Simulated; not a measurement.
# Ge(111) slab, H on both faces (54 atoms): from LDA to hybrid functionals

Aim: see how levels and forces of Ge(111) slab, H on both faces (54 atoms) change from semilocal to hybrid functionals, and at what cost.

Program: an electronic-structure code. Level of theory: Kohn-Sham DFT, PBE, PAW (set soft_2), plane waves. Results are calculated unless marked as measured.

Most raw output is cut from this account.

### 1. The starting structure

The cell holds 54 atoms: 36 Ge and 18 H. Cell: a = 12.002 Å, b = 12.002 Å, c = 19.143 Å, α = 90.0°, β = 90.0°, γ = 120.0°. It derives from Ge (diamond-structure). Diamond-structure Ge (a = 5.658 Å), (111) slab of 4 atomic planes, 3 x 3 surface cells, H on the broken bonds of both faces, 12 Å of vacuum; displaced by a Gaussian of 0.02 Å. Regions: slab, 36 atoms (36 Ge); hydrogen, 18 atoms (18 H). Vacuum lies along c.

Limits known from the start: The Brillouin zone is sampled at Γ only, in a cell whose shortest periodic width is 10 Å.

### 2. Plane-wave single point

This run is the reference for what follows, at a cutoff of 420 eV.

input.yaml

```yaml
crystal:
  lattice:
    - [12.00243, 0.0, 0.0]
    - [-6.00122, 10.39441, 0.0]
    - [0.0, 0.0, 19.14331]
  atoms:
    - { symbol: Ge, position: [0.44325, 0.88723, 0.43388] }
    - { symbol: Ge, position: [0.66923, 0.00218, 0.39427] }
    - { symbol: Ge, position: [0.22026, 0.77599, 0.6078] }
    - { symbol: Ge, position: [0.44486, 0.8872, 0.56407] }
    - { symbol: Ge, position: [0.44252, 0.55399, 0.43738] }
    - { symbol: Ge, position: [0.66879, 0.66799, 0.39368] }
    - { symbol: Ge, position: [0.22236, 0.44213, 0.60683] }
    - { symbol: Ge, position: [0.44515, 0.55858, 0.56362] }
[... 42 atom lines left out ...]
    - { symbol: H, position: [0.33285, 0.66752, 0.31382] }
    - { symbol: H, position: [0.88867, 0.44346, 0.68692] }
    - { symbol: H, position: [0.33418, 0.3363, 0.31316] }
    - { symbol: H, position: [0.88807, 0.11216, 0.68659] }
kpoints:
  mp_grid: { grid: [1, 1, 1] }
hamiltonian:
  xc: pbe
scf:
  occupations: { method: gaussian, width: 0.05 }
output:
  forces: true
  populations: true
  dos:
    method: { smearing: { sigma: 0.08 } }
    de: 0.1
    projected:
      site_lists:
        Ge: [Ge]
        H: [H]
        slab: [0, 1, 2, 3, 4, 5, 6, 7, 8, 9, 10, 11, 12, 13, 14, 15, 16, 17, 18, 19, 20, 21, 22, 23, 24, 25, 26, 27, 28, 29, 30, 31, 32, 33, 34, 35]
        hydrogen: [36, 37, 38, 39, 40, 41, 42, 43, 44, 45, 46, 47, 48, 49, 50, 51, 52, 53]
  eigenvalues: true
  write_density: true
  write_potential: true
  volumetric_format: npy
```

Launch:

```sh
$ dft run input.yaml --threads 4 --pin off --max-ram 8192MiB --backend cpu --events-out ev --progress --plain --runs-dir out
```

Elapsed: 24 s, on 4 threads of Arm Neoverse V2, shared host; peak memory 2.4 GiB.

The program notes that the exchange-correlation potential is rough where the density is thin.

Read from the output:

```yaml
free_energy: -154893.1621 eV
free_energy_per_atom: -2868.3919 eV/atom
scf_cycles: 10
r_m_s_force_component: 0.3714 eV/Å
longest_force: 1.58 eV/Å
fermi_energy: 0.5702 eV
spacing_of_highest_filled_and_lowest_empty_level: 0.7612 eV
potential_in_mid_vacuum_over_the_fermi_level: 3.871 eV
potential_4p5_a_over_the_upper_face: 3.872 eV
potential_4p5_a_under_the_lower_face: 3.87 eV
spilling_of_the_projection: 0.002652
```

The r.m.s. force component of 0.37 eV/Å sets the scale for the differences below.

### 3. Functional HSE06

HSE06 mixes in a quarter of exact exchange at short range, which counters self-interaction, at a higher cost.

This step: Kohn-Sham DFT, HSE06, PAW (set soft_2), plane waves.

input.yaml: that of step 2 with these lines changed.

```diff
@@ -10,3 +10,3 @@
 hamiltonian:
-  xc: pbe
+  xc: hse06
 scf:
@@ -26,4 +26 @@
   eigenvalues: true
-  write_density: true
-  write_potential: true
-  volumetric_format: npy
```

It took 5.4 min on 4 threads; peak memory 5.3 GiB.

Forces differ from the reference by 64 meV/Å r.m.s., 17 % of their size; the gap by +0.82 eV. It took 5.4 min and 20 cycles; the reference's time can't be set against it, since the two runs asked for unlike analyses.

The run gave:

```
free energy                                      : -154926.2467 eV
free energy per atom                             : -2869.0046 eV/atom
SCF cycles                                       : 20
r.m.s. force component                           : 0.3653 eV/Å
longest force                                    : 1.625 eV/Å
Fermi energy                                     : 0.5563 eV
gap (highest filled to lowest empty level) : 1.585 eV
spilling of the projection                       : 0.002856
```

Length of the force by element:

```csv
element,coordination,atoms,mean length of the force (eV/Å),spread,least,most
Ge,all,36,0.619,0.342,0.0619,1.63
H,all,18,0.341,0.292,0.0431,1.19
```

Löwdin charges by element (they lack the spilled electrons, 0.028 e an atom on average):

```csv
element,coordination,atoms,mean charge (e),spread,least,most
Ge,all,36,0.0583,0.0472,0.0032,0.117
H,all,18,-0.0338,0.0027,-0.0384,-0.0288
```

By region:

```csv
region,atoms,mean length of the force (eV/Å)
slab,36,0.619
hydrogen,18,0.341
```

Density of states as counts of states in windows of 1 eV (from the Fermi level), total and the larger projections:

```csv
from (eV),to (eV),total,slab,Ge p,Ge s,H s,hydrogen
-10,-9,6.6,5.4,2.1,3.3,1.1,1.1
-9,-8,11.4,9.9,4.3,5.6,1.3,1.3
-8,-7,12.0,10.0,4.7,5.3,1.9,1.9
-7,-6,2.0,1.2,0.8,0.4,0.7,0.7
-6,-5,20.0,15.7,15.2,0.5,3.9,3.9
-5,-4,20.0,16.1,15.2,0.8,3.7,3.7
-4,-3,17.3,15.9,15.7,0.2,1.3,1.3
-3,-2,22.4,21.0,20.8,0.2,1.3,1.3
-2,-1,6.3,6.2,6.2,0.0,0.0,0.0
-1,0,4.0,4.0,3.9,0.0,0.0,0.0
0,1,2.0,1.9,0.8,1.1,0.0,0.0
1,2,26.0,23.5,13.9,9.5,1.1,1.1
2,3,19.9,14.4,9.8,4.5,1.4,1.4
3,4,19.3,11.7,10.7,1.1,2.5,2.5
```

The curve was stored every 0.100 eV, coarse against its broadening of 0.08 eV, so these counts are rough.

Between -26 and -10 eV lie 40 more states.

The stored curve holds about 162 of the 522 electrons; the rest, give or take the few that broadening carries across the Fermi level, lie in deeper levels below its range.

The levels nearest the highest filled one (over half full), pooled over k-points and spins:

```csv
level less the highest filled one (eV),occupation
-1.28,2
-1.26,2
-0.821,2
-0.786,2
-0.0405,2
0,2
1.58,0
1.93,0
2.13,0
2.15,0
2.17,0
2.20,0
```

### 4. Functional r2SCAN (500 eV)

The meta-GGA r2SCAN uses the kinetic energy density as well as the density and its gradient. Besides, the cutoff goes from 420 to 500 eV.

This step: Kohn-Sham DFT, r2SCAN, PAW (set soft_2), plane waves.

input.yaml: that of step 3 with these lines changed.

```diff
@@ -10,3 +10,3 @@
 hamiltonian:
-  xc: hse06
+  xc: r2scan
 scf:
```

Elapsed: 63 s, on 4 threads; peak memory 6.2 GiB; 4.1 min of CPU time.

Forces differ from the reference by 83 meV/Å r.m.s., 22 % of their size; the gap by +0.32 eV. It took 63 s and 9 cycles; the reference's time can't be set against it, since the two runs asked for unlike analyses.

### 5. Functional LDA

LDA has no gradient correction and tends to overbind.

This step: Kohn-Sham DFT, LDA, PAW (set soft_2), plane waves.

input.yaml: that of step 4 with these lines changed.

```diff
@@ -10,3 +10,3 @@
 hamiltonian:
-  xc: r2scan
+  xc: lda
 scf:
```

Wall time 20 s (4 threads); peak memory 2.1 GiB; 79 s of CPU time.

Forces differ from the reference by 100 meV/Å r.m.s., 27 % of their size; the gap by -0.15 eV.

### 6. Functional PBE0

PBE0 mixes in a quarter of exact exchange at all ranges.

This step: Kohn-Sham DFT, PBE0, PAW (set soft_2), plane waves.

input.yaml: that of step 5 with these lines changed.

```diff
@@ -10,3 +10,3 @@
 hamiltonian:
-  xc: lda
+  xc: pbe0
 scf:
```

The job ended after 5.6 min (4 threads; peak memory 5.3 GiB; 22 min of CPU time).

Forces differ from the reference by 67 meV/Å r.m.s., 18 % of their size; the gap by +1.5 eV. It took 5.6 min and 21 cycles; the reference's time can't be set against it, since the two runs asked for unlike analyses.

### 7. Functional PBEsol

PBEsol restores the gradient expansion of exchange for slowly varying densities and usually gives shorter bonds in solids than PBE.

This step: Kohn-Sham DFT, PBEsol, PAW (set soft_2), plane waves.

input.yaml: that of step 6 with these lines changed.

```diff
@@ -10,3 +10,3 @@
 hamiltonian:
-  xc: pbe0
+  xc: pbesol
 scf:
```

Elapsed: 21 s, on 4 threads; peak memory 2.4 GiB.

Forces differ from the reference by 60 meV/Å r.m.s., 16 % of their size; the gap by -0.062 eV.

### 8. The ladder side by side

Each row is set against the plane-wave reference (Kohn-Sham DFT, PBE, PAW (set soft_2), plane waves; r.m.s. force component 0.371 eV/Å). Times are for 4 threads of Arm Neoverse V2, shared host. The reference's time includes grids, which some other runs skip.

```csv
run,"Δ force, r.m.s. (meV/Å)",share of r.m.s. force (%),Δ gap (eV),cycles,time,host memory (GiB)
reference,-,-,-,10,24 s,2.4
functional HSE06,63.6,17.1,0.824,20,5.4 min,5.3
functional r2SCAN (500 eV),82.6,22.2,0.320,9,63 s,6.2
functional LDA,100,27.0,-0.151,9,20 s,2.1
functional PBE0,66.8,18.0,1.53,21,5.6 min,5.3
functional PBEsol,59.8,16.1,-0.0617,10,21 s,2.4
```

### 9. What the reference run shows

The comparisons rest on this run, so its electronic structure is set out here.

Length of the force by element:

```csv
element,coordination,atoms,mean length of the force (eV/Å),spread,least,most
Ge,all,36,0.596,0.334,0.068,1.58
H,all,18,0.422,0.360,0.0369,1.36
```

Löwdin charges by element (they lack the spilled electrons, 0.026 e an atom on average):

```csv
element,coordination,atoms,mean charge (e),spread,least,most
Ge,all,36,0.051,0.0378,0.0058,0.0996
H,all,18,-0.0252,0.0028,-0.0297,-0.0201
```

By region:

```csv
region,atoms,mean length of the force (eV/Å)
slab,36,0.596
hydrogen,18,0.422
```

Density of states as counts of states in windows of 1 eV (from the Fermi level), total and the larger projections:

```csv
from (eV),to (eV),total,slab,Ge p,Ge s,H s,hydrogen
-10,-9,12.0,10.7,2.9,7.7,1.2,1.2
-9,-8,6.7,5.6,2.1,3.5,1.0,1.0
-8,-7,11.3,9.9,4.2,5.8,1.2,1.2
-7,-6,12.0,10.1,4.5,5.7,1.8,1.8
-6,-5,2.0,1.2,0.7,0.5,0.7,0.7
-5,-4,21.2,17.0,16.4,0.5,4.0,4.0
-4,-3,18.8,14.7,14.0,0.7,3.8,3.8
-3,-2,30.0,27.0,26.5,0.4,2.8,2.8
-2,-1,16.0,15.9,15.9,0.0,0.0,0.0
-1,0,4.0,4.0,4.0,0.0,0.0,0.0
0,1,5.3,5.1,2.1,2.9,0.2,0.2
1,2,22.7,20.4,12.7,7.7,1.0,1.0
2,3,28.1,21.0,15.5,5.5,2.4,2.4
3,4,22.2,12.5,12.1,0.4,3.2,3.2
```

The curve was stored every 0.10 eV, coarse against its broadening of 0.08 eV, so these counts are rough.

Between -25 and -10 eV lie 388 more states.

The levels nearest the highest filled one (over half full), pooled over k-points and spins:

```csv
level less the highest filled one (eV),occupation
-1.20,2
-1.18,2
-0.754,2
-0.724,2
-0.0367,2
0,2
0.761,0
0.998,0
1.42,0
1.45,0
1.47,0
1.49,0
```

Planar average of the electrostatic potential energy along the normal, with the Fermi level as zero, after a running mean with a triangular window 4 Å wide at its base:

```csv
height (Å),potential energy (eV)
0.0,3.87
0.6,3.87
1.0,3.87
1.6,3.87
2.2,3.87
2.7,3.87
3.3,3.86
3.7,3.83
4.3,3.66
4.9,3.27
5.4,2.62
6.0,1.02
6.6,-1.31
7.0,-3.23
7.6,-5.02
8.1,-5.27
8.7,-4.38
9.3,-3.24
9.7,-3.11
10.3,-4.07
10.9,-5.17
11.4,-5.24
12.0,-3.83
12.4,-1.98
13.0,0.49
13.6,2.31
14.1,3.10
14.7,3.59
15.3,3.81
15.7,3.86
16.3,3.87
16.8,3.87
17.3,3.87
17.9,3.87
18.4,3.87
19.0,3.87
```

Valence density in the ca plane at fractional y = 0.000, with atoms of Ge and H within 0.2 Å of it. It is the smooth field of the valence electrons, not physical close to the nuclei.

Ten steps, logarithmic in the rise over the least value, from '0' (0 e/Å³) to '9' (29 e/Å³), each cell a mean:
```
00000000000000012224884100000000000000000000
00000000000000000111222100000000000000000000
00000000000000000000111100000111100000000000
00000000000000000000011100001112110000000000
00000000000000000000011100000111110000000000
00000000000000000001111100000011000000000000
00000000000000001112442100000000000000000000
00000000000000013325995200000000000000000000
00000000000000012224784200000000000000000000
00000000000000000111222100000000000000000000
00000000000000000000111100000111100000000000
00000000000000000000011100001122110000000000
00000000000000000000011100001111110000000000
00000000000000000001111100000011000000000000
00000000000000001112442100000000000000000000
00000000000000013335995200000000000000000000
00000000000000012225884100000000000000000000
00000000000000000111222100000000000000000000
00000000000000000000111100000111100000000000
00000000000000000000011110001112110000000000
00000000000000000000011100001111110000000000
00000000000000000001111100000011000000000000
00000000000000001112442100000000000000000000
00000000000000013335995200000000000000000000
```
Columns run along c (16.0 Å, from fractional 0.00 to 0.84 of the cell), rows up along a (12.0 Å). Atoms in or near the plane, at fractional coordinates: Ge at (0.39, 0.67), Ge at (0.39, 0.00), Ge at (0.39, 0.33), H at (0.31, 0.67), H at (0.31, 0.00), H at (0.31, 0.34).

Electrostatic potential energy in the ca plane at fractional y = 0.000, with atoms of Ge and H within 0.2 Å of it. With pseudopotentials it is smooth inside the atoms' cores, unlike the true potential.

Values in eV, 13 rows by 16 columns, each cell a mean:
```
  4   4   4   4   4   1  -8 -22  -9   3   3   3   3   4   4   4
  4   4   4   4   4   4   3   0  -1   2   0  -1   2   4   4   4
  4   4   4   4   4   4   3   1  -1   2   0  -2   1   4   4   4
  4   4   4   4   4   2  -4 -20  -8   3   3   3   3   4   4   4
  4   4   4   4   4  -2 -14 -26 -14   3   3   3   4   4   4   4
  4   4   4   4   4   4   2  -4  -1   3   2   0   2   4   4   4
  4   4   4   4   4   4   4   2  -1   2   0  -3   1   4   4   4
  4   4   4   4   4   4   1 -10  -3   3   2   2   3   4   4   4
  4   4   4   4   4  -4 -17 -26 -14   3   3   3   4   4   4   4
  4   4   4   4   4   3  -1 -14  -5   3   2   2   3   4   4   4
  4   4   4   4   4   4   4   1  -2   1   0  -2   1   4   4   4
  4   4   4   4   4   4   3  -3  -1   2   1   0   2   4   4   4
  4   4   4   4   4  -1 -12 -25 -12   3   3   3   3   4   4   4
```
Columns run along c (16.0 Å, from fractional 0.00 to 0.84 of the cell; values clipped at the 3rd and 97th percentile), rows up along a (12.0 Å). Atoms in or near the plane, at fractional coordinates: Ge at (0.39, 0.67), Ge at (0.39, 0.00), Ge at (0.39, 0.33), H at (0.31, 0.67), H at (0.31, 0.00), H at (0.31, 0.34).

Mean Löwdin charges: Ge +0.05, H -0.03 e. Charges this small depend on the projection, at times even in sign. The largest share in the top eV of filled states is Ge p (100 % of the projected weight), and in the lowest eV of empty states Ge p (56 % of the projected weight). The potential stands 4.25 eV above the highest filled level over the upper face and 4.25 eV under the lower one, a reading of the ionisation potential at this level on the run's k-points.

### 10. Distances and neighbours

Bonds and neighbours are counted at the geometry of the runs.

Normalised to the volume that the atoms fill. g(r), total and by pair (bins of 0.1 Å):

```csv
r (Å),total,Ge-Ge,Ge-H,H-H
1.35,0.00,0.00,0.00,0.00
1.45,0.57,0.00,1.29,0.00
1.55,4.25,0.00,9.56,0.00
1.65,0.00,0.00,0.00,0.00
1.75,0.00,0.00,0.00,0.00
1.85,0.00,0.00,0.00,0.00
1.95,0.00,0.00,0.00,0.00
2.05,0.00,0.00,0.00,0.00
2.15,0.00,0.00,0.00,0.00
2.25,0.00,0.00,0.00,0.00
2.35,0.22,0.50,0.00,0.00
2.45,6.33,14.20,0.00,0.00
2.55,0.00,0.00,0.00,0.00
2.65,0.00,0.00,0.00,0.00
2.75,0.00,0.00,0.00,0.00
2.85,0.00,0.00,0.00,0.00
2.95,0.00,0.00,0.00,0.00
3.05,0.00,0.00,0.00,0.00
3.15,0.00,0.00,0.00,0.00
3.25,1.81,0.00,4.08,0.00
3.35,1.30,0.00,2.93,0.00
3.45,0.00,0.00,0.00,0.00
3.55,0.00,0.00,0.00,0.00
3.65,0.00,0.00,0.00,0.00
3.75,0.00,0.00,0.00,0.00
3.85,0.00,0.00,0.00,0.00
3.95,4.04,6.86,0.00,8.91
4.05,4.39,7.37,0.00,10.10
4.15,0.00,0.00,0.00,0.00
4.25,2.88,0.00,6.48,0.00
4.35,0.80,0.00,1.80,0.00
4.45,0.00,0.00,0.00,0.00
4.55,0.00,0.00,0.00,0.00
4.65,2.41,5.42,0.00,0.00
4.75,1.43,3.21,0.00,0.00
4.85,0.00,0.00,0.00,0.00
4.95,0.00,0.00,0.00,0.00
5.05,0.00,0.00,0.00,0.00
5.15,0.96,0.00,2.15,0.00
5.25,0.52,0.00,1.18,0.00
5.35,0.97,0.00,2.17,0.00
5.45,0.00,0.00,0.00,0.00
5.55,0.02,0.05,0.00,0.00
5.65,0.98,2.20,0.00,0.00
```

Bonds by pair of elements; cutoffs follow the first minimum of g(r), held within bounds set by covalent radii, and pairs that aren't listed don't count as bonded:

```csv
pair A-B,cutoff (Å),bonds,mean length (Å),spread (Å),shortest (Å),B about A,A about B
Ge-Ge,2.88,63,2.45,0.024,2.39,3.5,3.5
Ge-H,1.89,18,1.53,0.023,1.47,0.5,1
```

How many atoms have how many bonded neighbours:

```csv
element,mean,1,4
Ge,4,0,36
H,1,18,0
```

For some of the pairs, g(r) has its first main peak near 2.45 Å (Ge-Ge), 1.53 Å (Ge-H) and 4.00 Å (H-H). With the cutoffs above, all Ge atoms have 4 and all H atoms have 1 bonded neighbour.

Local excerpt of 14 atoms (numbers count through the whole input) about Ge10, picked at random; x, y, z are measured from there.

```csv
atom,x,y,z,distance (Å),bonds,Löwdin charge (e),Fx,Fy,Fz (eV/Å)
Ge10,0.00,0.00,0.00,0.00,4,0.09,-0.19,0.27,1.55
H41,-0.02,0.02,-1.49,1.49,1,-0.02,0.02,0.00,-1.04
Ge21,2.00,-1.12,0.87,2.46,4,0.02,-0.25,-0.47,-0.69
Ge9,-2.02,-1.13,0.87,2.48,4,0.01,0.44,-0.01,-0.26
Ge33,-0.03,2.34,0.87,2.50,4,0.01,0.25,-0.19,-0.62
Ge6,-1.99,-3.44,0.03,3.97,4,0.08,-0.55,-0.10,0.34
Ge22,3.98,-0.01,0.00,3.98,4,0.09,0.23,0.30,0.61
Ge2,-3.99,0.04,0.04,3.99,4,0.09,-0.33,-0.23,0.06
Ge18,1.97,-3.48,0.03,4.00,4,0.08,0.09,0.41,0.31
Ge24,1.99,-1.15,3.27,4.00,4,0.02,0.24,0.22,0.57
Ge34,2.00,3.48,0.01,4.01,4,0.09,-0.25,-0.09,0.96
Ge36,-0.02,2.31,3.30,4.03,4,0.02,0.26,0.03,0.26
Ge12,-1.99,-1.14,3.32,4.03,4,0.02,-0.02,0.18,-0.04
Ge26,-2.02,3.51,0.02,4.04,4,0.09,0.04,-0.14,1.46
```

The column of bonds counts only the pairs Ge-Ge within 2.88 Å, Ge-H within 1.89 Å; other neighbours, such as metal atoms beside each other in a compound, aren't counted, and periodic images can show an atom twice.

### 11. What came out

| Quantity | Value |
| --- | --- |
| free energy per atom | -2868.3919 eV/atom |
| r.m.s. force component | 0.3714 eV/Å |
| gap (highest filled to lowest empty level) | 0.7612 eV |
| potential in mid-vacuum, over the Fermi level | 3.871 eV |
| wall time of the 6 DFT runs | 13 min |

**Reading.** In order of size, the gap is 0.610 eV (LDA), 0.700 eV (PBEsol), 0.761 eV (PBE), 1.08 eV (r2SCAN), 1.58 eV (HSE06) and 2.29 eV (PBE0). Among the changes of functional, dispersion, potentials or spin set against this reference, functional LDA moves the forces most, by 100 meV/Å r.m.s. (27 %). The gap changes by +0.82 eV with HSE06.

Between filled and empty levels lie 0.761 eV at Γ alone; the mesh holds the band edges only if they fold onto it, so the gap at this level can be narrower or closed, and states at the surface or the caps may set it. The potential stands 4.25 eV above the highest filled level over the upper face and 4.25 eV under the lower one, a reading of the ionisation potential at this level on the run's k-points. With the cutoffs above, all Ge atoms have 4 and all H atoms have 1 bonded neighbour.

What to keep in mind: The geometry was built by rule, was displaced at random and isn't relaxed at this level: its force components are 0.37 eV/Å r.m.s.

[Logs are printed without paths, hosts, clocks, repeated set-up lines and the standing remarks that a program may print on its own settings, such as how far it seeks lower states.]

[Hosts, paths, dates, database ids (printed as entryN), source tags and the programs' standing remarks are cut or masked in the printed files.]
